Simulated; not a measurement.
# I(V) of Al(100) + 1 ML Cl (hollow) / vacuum / Al(100), part 2 of 2

Aim: the current through Al(100) + 1 ML Cl (hollow) / vacuum / Al(100) against voltage, with the density solved under bias.

unnamed code; plane-wave DFT, PBE, PAW files; relaxation of a short slab with its outermost layers held (the session's first sound run).

So far. Step 2 (Relaxing the junction's middle): The largest force component on a free atom ends at 0.010 eV/Å, under the tolerance of 0.03, after 5 steps.

### Step 3. Under bias

Bulk layers are now laid under and over the relaxed middle, so that the leads repeat exactly. The density is solved on a 7×7 mesh with one point along the slab's normal, since vacuum closes the cell; the transmission takes a finer 14×14 mesh, because tunnelling weighs small parts of the zone. The current is taken at 300 K, and the energy step of 0.036 eV resolves that Fermi function; the density is filled with the wider smearing of 0.1 eV, which the coarser mesh needs. The outer part of each lead acts as a reservoir. Both signs of the bias are run because the two electrodes differ.

This step: plane-wave DFT, PBE, PAW files; density and current solved under bias between two reservoirs (Landauer), middle relaxed in a short slab, bulk layers laid on.

System of this step: Al(100) + 1 ML Cl (hollow) / vacuum / Al(100). The cell holds 26 atoms: 25 Al and 1 Cl. Cell: a = 2.862 Å, b = 2.862 Å, c = 65.760 Å, α = 90.0°, β = 90.0°, γ = 90.0°. It derives from Al. Regions: left lead, 14 atoms (13 Al and 1 Cl); right lead, 12 atoms (12 Al). Vacuum lies along c.

File input.yaml:

```yaml
crystal:
  lattice:
    - [2.862347037, 0.0, 0.0]
    - [0.0, 2.862347037, 0.0]
    - [0.0, 0.0, 65.7599887788]
  atoms:
    - { symbol: Al, position: [0.0, 0.0, 0.1064477067] }
    - { symbol: Al, position: [0.5, 0.5, 0.1372260727] }
    - { symbol: Al, position: [0.0, 0.0, 0.1680044386] }
    - { symbol: Al, position: [0.5, 0.5, 0.1987828046] }
    - { symbol: Al, position: [0.0, 0.0, 0.2295611706] }
    - { symbol: Al, position: [0.5, 0.5, 0.2603395365] }
    - { symbol: Al, position: [0.0, 0.0, 0.2911179025] }
    - { symbol: Al, position: [0.5, 0.5, 0.3218962684] }
    - { symbol: Al, position: [0.0, 0.0, 0.3526746344] }
    - { symbol: Al, position: [0.5, 0.5, 0.3834530003] }
    - { symbol: Al, position: [0.0, 0.0, 0.4142313663] }
    - { symbol: Al, position: [0.5, 0.5, 0.4437584637] }
    - { symbol: Al, position: [0.0, 0.0, 0.4726989187] }
    - { symbol: Cl, position: [0.5, 0.5, 0.49766199] }
    - { symbol: Al, position: [0.0, 0.0, 0.5539931036] }
    - { symbol: Al, position: [0.5, 0.5, 0.5857686337] }
    - { symbol: Al, position: [0.0, 0.0, 0.6165469997] }
    - { symbol: Al, position: [0.5, 0.5, 0.6473253656] }
    - { symbol: Al, position: [0.0, 0.0, 0.6781037316] }
    - { symbol: Al, position: [0.5, 0.5, 0.7088820975] }
    - { symbol: Al, position: [0.0, 0.0, 0.7396604635] }
    - { symbol: Al, position: [0.5, 0.5, 0.7704388294] }
    - { symbol: Al, position: [0.0, 0.0, 0.8012171954] }
    - { symbol: Al, position: [0.5, 0.5, 0.8319955614] }
    - { symbol: Al, position: [0.0, 0.0, 0.8627739273] }
    - { symbol: Al, position: [0.5, 0.5, 0.8935522933] }
kpoints:
  mp_grid: { grid: [7, 7, 1] }
hamiltonian:
  xc: pbe
scf:
  occupations: { method: fermi_dirac, width: 0.1 }
  max_iter: 80
output:
  current_voltage:
    leads: [[4, 6], [20, 22]]
    bias: [0.5, -0.5, 1.0, -1.0]
    kmesh: [14, 14]
    de: 0.036
    electrode_ends: [13, 14]
  write_potential: true
  write_density: true
  volumetric_format: npy
  elf: true
```

Started as:

```bash
$ dft run input.yaml --threads 8 --pin off --max-ram 14336MiB --backend cpu --events-out ev --progress --plain --runs-dir out
```

Numbers of over 12 decimals in the logs are rounded to 6 here.

What it wrote:

```text
[...]
Crystal: 26 atoms, lattice volume = 538.774 Å³
Basis set: ecut = 420 eV, 10535 PW (Γ)
Bands: 67, of which v1, the nominal top of the filled ones, is band 41 counted from 1 (40 counted from 0)
Symmetry: 8 space group operations
[...]
k-points: 10 of 49
[...]
SCF iter   1: F=—  HF=-14516.899707 eV  |F-HF|=—  |Δ(HF+E_count)|=         —  Δρ=4.74e-3  dr2=7.21e1  ethr=1.77e-3  ⟨swp⟩=12.1  Hψ=4404  notcnv=0  defer=22
[...]
SCF iter   8: F=-14516.626708 eV  HF=-14516.626708 eV  |F-HF|=4.53e-9  |Δ(HF+E_count)|=   1.76e-8  Δρ=6.74e-7  dr2=9.83e-9  ethr=1.22e-10  ⟨swp⟩=28.8  Hψ=3581  notcnv=0
SCF 1 converged in 8 iterations: F = -14516.626708 eV  dr2 = 9.83e-9
[...]
bias +0 V, iteration  1: dr2 1.06e-1 eV, mean Fermi level 5.5468 eV
bias +0 V, iteration  2: dr2 7.36e-4 eV, mean Fermi level 5.5421 eV
bias +0 V, iteration  3: dr2 9.15e-5 eV, mean Fermi level 5.5418 eV
bias +0 V, iteration  4: dr2 7.37e-6 eV, mean Fermi level 5.5416 eV
bias +0 V, iteration  5: dr2 7.86e-7 eV, mean Fermi level 5.5415 eV
bias +0 V, iteration  6: dr2 8.92e-9 eV, mean Fermi level 5.5414 eV
bias +0.5 V, iteration  1: dr2 8.69e1 eV, mean Fermi level 5.5191 eV
bias +0.5 V, iteration  2: dr2 4.47e0 eV, mean Fermi level 5.5285 eV
bias +0.5 V, iteration  3: dr2 8.89e-2 eV, mean Fermi level 5.5341 eV
bias +0.5 V, iteration  4: dr2 1.43e-4 eV, mean Fermi level 5.5322 eV
bias +0.5 V, iteration  5: dr2 1.34e-4 eV, mean Fermi level 5.5327 eV
bias +0.5 V, iteration  6: dr2 3.84e-5 eV, mean Fermi level 5.5325 eV
bias +0.5 V, iteration  7: dr2 2.93e-6 eV, mean Fermi level 5.5326 eV
bias +0.5 V, iteration  8: dr2 5.11e-7 eV, mean Fermi level 5.5326 eV
bias +0.5 V, iteration  9: dr2 8.59e-8 eV, mean Fermi level 5.5326 eV
bias -0.5 V, iteration  1: dr2 8.90e-3 eV, mean Fermi level 5.5483 eV
bias -0.5 V, iteration  2: dr2 8.98e-5 eV, mean Fermi level 5.5485 eV
bias -0.5 V, iteration  3: dr2 8.56e-6 eV, mean Fermi level 5.5483 eV
bias -0.5 V, iteration  4: dr2 6.95e-7 eV, mean Fermi level 5.5483 eV
bias -0.5 V, iteration  5: dr2 1.09e-7 eV, mean Fermi level 5.5482 eV
bias -0.5 V, iteration  6: dr2 7.03e-9 eV, mean Fermi level 5.5482 eV
bias +1 V, iteration  1: dr2 2.67e-2 eV, mean Fermi level 5.5230 eV
bias +1 V, iteration  2: dr2 3.51e-3 eV, mean Fermi level 5.5244 eV
bias +1 V, iteration  3: dr2 2.02e-4 eV, mean Fermi level 5.5251 eV
bias +1 V, iteration  4: dr2 5.10e-6 eV, mean Fermi level 5.5252 eV
bias +1 V, iteration  5: dr2 7.02e-7 eV, mean Fermi level 5.5252 eV
bias +1 V, iteration  6: dr2 2.45e-7 eV, mean Fermi level 5.5252 eV
bias +1 V, iteration  7: dr2 6.26e-9 eV, mean Fermi level 5.5252 eV
bias -1 V, iteration  1: dr2 4.99e-2 eV, mean Fermi level 5.5539 eV
bias -1 V, iteration  2: dr2 3.99e-3 eV, mean Fermi level 5.5568 eV
bias -1 V, iteration  3: dr2 9.08e-5 eV, mean Fermi level 5.5579 eV
bias -1 V, iteration  4: dr2 8.67e-6 eV, mean Fermi level 5.5582 eV
bias -1 V, iteration  5: dr2 1.21e-6 eV, mean Fermi level 5.5582 eV
bias -1 V, iteration  6: dr2 1.08e-7 eV, mean Fermi level 5.5582 eV
bias -1 V, iteration  7: dr2 1.06e-8 eV, mean Fermi level 5.5582 eV
transmission: 131 of 1260 steps passed
transmission: 255 of 1260 steps passed
[...]
transmission: 1260 of 1260 steps passed
[...]
SCF converged after 8 iterations
Free energy (F): -14516.626708 eV
[...]
Internal energy: -14516.325499 eV  (E = F + TS)
E sigma→0 (E₀):  -14516.476104 eV
Entropy (-TS):   -0.301209 eV (-11.585 meV/atom)
Fermi energy:    5.552706 eV
[...]
--- Band table (eV; the first three rows and the last of 10) ---
  k-point 0: bands = [... 37 lower, 8.8398, 9.0470, 9.6420, 9.8138, 10.3455, 10.3794, 10.8009, 10.8152, ... 22 higher]
  k-point 1: bands = [... 37 lower, 7.2427, 7.3578, 7.5159, 7.5571, 7.7585, 7.9734, 8.0284, 8.2032, ... 22 higher]
  k-point 2: bands = [... 37 lower, 4.4228, 4.5714, 4.7890, 5.0853, 5.3725, 5.6832, 5.9592, 6.0517, ... 22 higher]
  k-point 9: bands = [... 37 lower, 4.7414, 4.8162, 4.9206, 4.9974, 5.0452, 5.2589, 5.3969, 5.4180, ... 22 higher]
--- Current–voltage curve ---
  leads      : [4, 6] from 7.00 to 27.24 and [20, 22] from 38.52 to 58.76 Å, reservoirs outside 19.88 and 45.88
  electrodes : end at 32.73 and 36.43 Å
  density    : 116 bands, filled at a thermal energy of 1.000e-1 eV; current at 300 K
  bias (V)   current (A)   every other point   every other energy   edges, levels   drop (V)   electrons moved   misfit (meV)   iterations
        +0      0.0000e0            0.0000e0             0.0000e0        0.0000e0     +0.000            0.00e0           31.2   6
      +0.5     2.6547e-6           2.9644e-6            2.6601e-6       1.9635e-9     +0.472           1.02e-2           30.3   9
      -0.5    -2.4515e-6          -2.2791e-6           -2.4402e-6      1.6723e-10     -0.475          -1.06e-2           30.0   6
        +1     5.2483e-6           6.2241e-6            5.2519e-6       5.0895e-8     +0.947           2.03e-2           30.9   7
        -1    -4.5595e-6          -4.1702e-6           -4.5551e-6      5.4672e-10     -0.958          -2.12e-2           32.1   7
  At 0 V the conductance is 4.3570e-6 S, 5.3179e13 S/m².
```

It took 4.1 min on 8 threads of Arm Neoverse V2, shared host; peak memory 2.7 GiB.

This step gave:

```yaml
free_energy: -14516.6267 eV
energy_at_zero_smearing: -14516.4761 eV
fermi_energy: 5.553 eV
conductance_at_0_v: 5.32e13 S/m²
conductance_at_0_v_per_cell: 0.05623 G₀
current_at_0p5_v: 2.65e-6 A
voltage_drop_at_0p5_v: 0.4725 V
current_at_minus_0p5_v: -2.45e-6 A
voltage_drop_at_minus_0p5_v: -0.4752 V
current_at_1_v: 5.25e-6 A
voltage_drop_at_1_v: 0.9470 V
current_at_minus_1_v: -4.56e-6 A
voltage_drop_at_minus_1_v: -0.9578 V
cell_area: 8.193 Å²
i_v_at_the_lowest_positive_bias_per_cell: 0.06852 G₀
```

Cell area 8.193 Å². Table of current through one cell, I by bias:

| bias (V) | current through one cell, I (μA) |
| --- | --- |
| -1.000 | -4.56 |
| -0.500 | -2.45 |
| 0.000 | 0 |
| 0.500 | 2.65 |
| 1.000 | 5.25 |

Curves for up to five of the biases; the window between the two Fermi levels is ±V/2. The transmission per spin, zone mean by energy, zero at the mean Fermi level; read off at these points:

| energy (eV) | 0 V | 0.5 V | -0.5 V | 1 V | -1 V |
| --- | --- | --- | --- | --- | --- |
| -0.792 | - | - | - | 0.0324 | 0.0339 |
| -0.720 | - | - | - | 0.0357 | 0.0293 |
| -0.648 | - | - | - | 0.0716 | 0.0332 |
| -0.540 | - | 0.0441 | 0.0399 | 0.0390 | 0.0401 |
| -0.468 | - | 0.0567 | 0.0397 | 0.0378 | 0.0389 |
| -0.396 | - | 0.0640 | 0.0520 | 0.0405 | 0.0402 |
| -0.324 | - | 0.0496 | 0.0926 | 0.0457 | 0.0416 |
| -0.252 | 0.0613 | 0.0497 | 0.0841 | 0.0760 | 0.0450 |
| -0.216 | 0.0852 | 0.0515 | 0.0745 | 0.0793 | 0.0462 |
| -0.144 | 0.0561 | 0.0556 | 0.0542 | 0.0559 | 0.0551 |
| -0.072 | 0.0540 | 0.0630 | 0.0560 | 0.0732 | 0.0673 |
| 0.000 | 0.0547 | 0.0857 | 0.0839 | 0.0874 | 0.0824 |
| 0.072 | 0.0615 | 0.0677 | 0.0576 | 0.0801 | 0.0559 |
| 0.144 | 0.0744 | 0.0769 | 0.0565 | 0.0662 | 0.0582 |
| 0.216 | 0.104 | 0.0897 | 0.0616 | 0.0691 | 0.0783 |
| 0.252 | 0.0711 | 0.0995 | 0.0618 | 0.0809 | 0.0856 |
| 0.324 | - | 0.0730 | 0.0676 | 0.0802 | 0.0616 |
| 0.396 | - | 0.0716 | 0.0892 | 0.0898 | 0.0626 |
| 0.468 | - | 0.0904 | 0.0785 | 0.0646 | 0.0652 |
| 0.540 | - | 0.0914 | 0.0814 | 0.0699 | 0.0734 |
| 0.648 | - | - | - | 0.0845 | 0.114 |
| 0.720 | - | - | - | 0.102 | 0.0789 |
| 0.792 | - | - | - | 0.0791 | 0.0915 |

Open channels of the leads at 0 V, zone mean against energy, zero at the Fermi level:

| energy (eV) | channels left | channels right |
| --- | --- | --- |
| -0.288 | 1.62 | 1.62 |
| -0.252 | 1.62 | 1.54 |
| -0.216 | 1.56 | 1.56 |
| -0.180 | 1.56 | 1.56 |
| -0.144 | 1.58 | 1.60 |
| -0.108 | 1.60 | 1.62 |
| -0.072 | 1.66 | 1.66 |
| -0.036 | 1.66 | 1.66 |
| 0.000 | 1.66 | 1.62 |
| 0.036 | 1.62 | 1.62 |
| 0.072 | 1.62 | 1.62 |
| 0.108 | 1.62 | 1.70 |
| 0.144 | 1.70 | 1.68 |
| 0.180 | 1.68 | 1.67 |
| 0.216 | 1.67 | 1.67 |
| 0.252 | 1.63 | 1.63 |
| 0.288 | 1.59 | 1.63 |

The Hartree potential energy less that at 0 V, planar mean by z:

| z (Å) | 0.5 V (eV) | -0.5 V (eV) | 1 V (eV) | -1 V (eV) |
| --- | --- | --- | --- | --- |
| 0 | -0.0117 | 0.00988 | -0.0341 | 0.00448 |
| 5 | 0.216 | -0.211 | 0.431 | -0.442 |
| 10 | 0.240 | -0.244 | 0.482 | -0.482 |
| 15 | 0.233 | -0.236 | 0.468 | -0.471 |
| 20 | 0.230 | -0.227 | 0.462 | -0.456 |
| 25 | 0.229 | -0.231 | 0.462 | -0.465 |
| 30 | 0.221 | -0.227 | 0.448 | -0.455 |
| 35 | -0.161 | 0.173 | -0.322 | 0.359 |
| 40 | -0.238 | 0.244 | -0.474 | 0.491 |
| 45 | -0.245 | 0.249 | -0.490 | 0.503 |
| 50 | -0.251 | 0.251 | -0.499 | 0.507 |
| 55 | -0.258 | 0.256 | -0.515 | 0.516 |
| 60 | -0.256 | 0.253 | -0.512 | 0.509 |
| 65 | -0.0477 | 0.0454 | -0.107 | 0.0778 |

Electrostatic potential energy in the ca plane at fractional y = 0.500, with atoms of Al and Cl within 0.2 Å of it. With pseudopotentials it is smooth inside the atoms' cores, unlike the true potential.

Values in eV, 5 rows by 16 columns, each cell a mean:
```
  5  -1   5   5   5  -1   5   4   4   5   9   9   6   6   1   3
  0 -10  -1   7  -1 -10  -1   6 -14 -16   8   9   8   5  -9  -6
 -3  -3  -4   7  -3  -3  -3   6 -19 -21   8   9   8   4  -6  -7
  2 -10   1   6   1 -10   1   6  -8  -9   9   9   7   5  -8  -4
  6   3   6   5   6   3   6   4   5   7   9   8   5   6   4   5
```
Columns run along c (16.0 Å, from fractional 0.36 to 0.61 of the cell; values clipped at the 3rd and 97th percentile), rows up along a (2.9 Å). Atoms in or near the plane, at fractional coordinates: Al at (0.38, 0.50), Al at (0.44, 0.50), Cl at (0.50, 0.50), Al at (0.59, 0.50).

ELF in the ca plane at fractional y = 0.500, with atoms of Al and Cl within 0.2 Å of it. It is the smooth field of the valence electrons, not physical close to the nuclei.

Ten even steps from '0' (0.02) to '9' (0.87), each cell a mean:
```
66777666666667666776422344310003688766677766
56654676545576546765326899972002466555665566
46410265433563002653138989995001233345620146
45212045322451010442138846996100122234402115
45201155323452001552138867996100122235511025
56532466444565224764237999984001345445642356
66766766655677667776424677641003677666677676
66666666666666666777521111000014788876677666
```
Columns run along c (16.0 Å, from fractional 0.36 to 0.61 of the cell), rows up along a (2.9 Å). Atoms in or near the plane, at fractional coordinates: Al at (0.38, 0.50), Al at (0.44, 0.50), Cl at (0.50, 0.50), Al at (0.59, 0.50).

Valence density in the ca plane at fractional y = 0.500, with atoms of Al and Cl within 0.2 Å of it. It is the smooth field of the valence electrons, not physical close to the nuclei.

Ten steps, logarithmic in the rise over the least value, from '0' (0.0 e/Å³) to '9' (1.6 e/Å³), each cell a mean:
```
55555555555555555555555666531002345555555555
55555555545555555555456898752001344445555555
45543455444555434554458999974101234445543455
45433455444554334554468988974101233345543345
45433455444554334554458999974101233445543345
55544555444555445555457999863101234445554455
55555555555555555555556777642002345555555555
55555555555555555555545555420002345555555555
```
Columns run along c (16.0 Å, from fractional 0.36 to 0.61 of the cell), rows up along a (2.9 Å). Atoms in or near the plane, at fractional coordinates: Al at (0.38, 0.50), Al at (0.44, 0.50), Cl at (0.50, 0.50), Al at (0.59, 0.50).

The biased cycles converged, and the potential of a lead differs from one period to the next by at most 32 meV, within some hundredths of an eV as wanted.

By hand: at 1 V the transmission averages 0.0679 per spin between −V/2 and V/2, so I ≈ G0 T V = 7.748×10⁻⁵ S × 0.0679 × 1 V = 5.3e-6 A, against 5.2e-6 A from the program's sum.

### Step 4. Differences of the sweep

This step: plane-wave DFT, PBE, PAW files; density and current solved under bias between two reservoirs (Landauer), differences of the sweep.

dI/dV by differences against bias:

| bias (V) | dI/dV by differences (G0 a cell) |
| --- | --- |
| -0.750 | 0.0544 |
| -0.250 | 0.0633 |
| 0.250 | 0.0685 |
| 0.750 | 0.0669 |

Rectification, by row:

| \|V\| (V) | I(+V) / \|I(-V)\| |
| --- | --- |
| 0.5 | 1.083 |
| 1 | 1.151 |

### Step 5. Outcome

```
conductance at 0 V        : 5.3e13 S/m²
current density at -1 V   : -5.57e13 A/m²
current density at -0.5 V : -2.99e13 A/m²
current density at 0.5 V  : 3.24e13 A/m²
current density at 1 V    : 6.41e13 A/m²
voltage drop at 1 V       : 0.947 V
```

The junction passes 6.4e13 A/m² at 1 V and has a conductance of 5.3e13 S/m² at 0 V. With 0.056 G0 per surface cell the junction lies between tunnelling and contact. 94.7 % of the bias falls between the cuts in the two leads at 1 V, the rest at the reservoirs. From 0.5 to 1 V in size, I/V changes by a factor of 0.99 on the positive branch (near linear) and 0.93 on the negative one (near linear). At ±1 V the current is 1.2 times larger when the lower lead has the higher Fermi level, and the half mesh gives the same sense (1.5). On every other k-point the current differs by up to 19 % (at 1 V), so the mesh isn't converged. After relaxation the Cl layer stands 1.6 Å over the lower face and 3.7 Å under the upper one. A full monolayer in a 1×1 cell is an idealisation; many of these adsorbates order at lower coverage.

[Logs are printed without paths, hosts, clocks, repeated set-up lines and the standing remarks that a program may print on its own settings, such as how far it seeks lower states.]

[Hosts, paths, dates, database ids (printed as entryN), source tags and the programs' standing remarks are cut or masked in the printed files.]
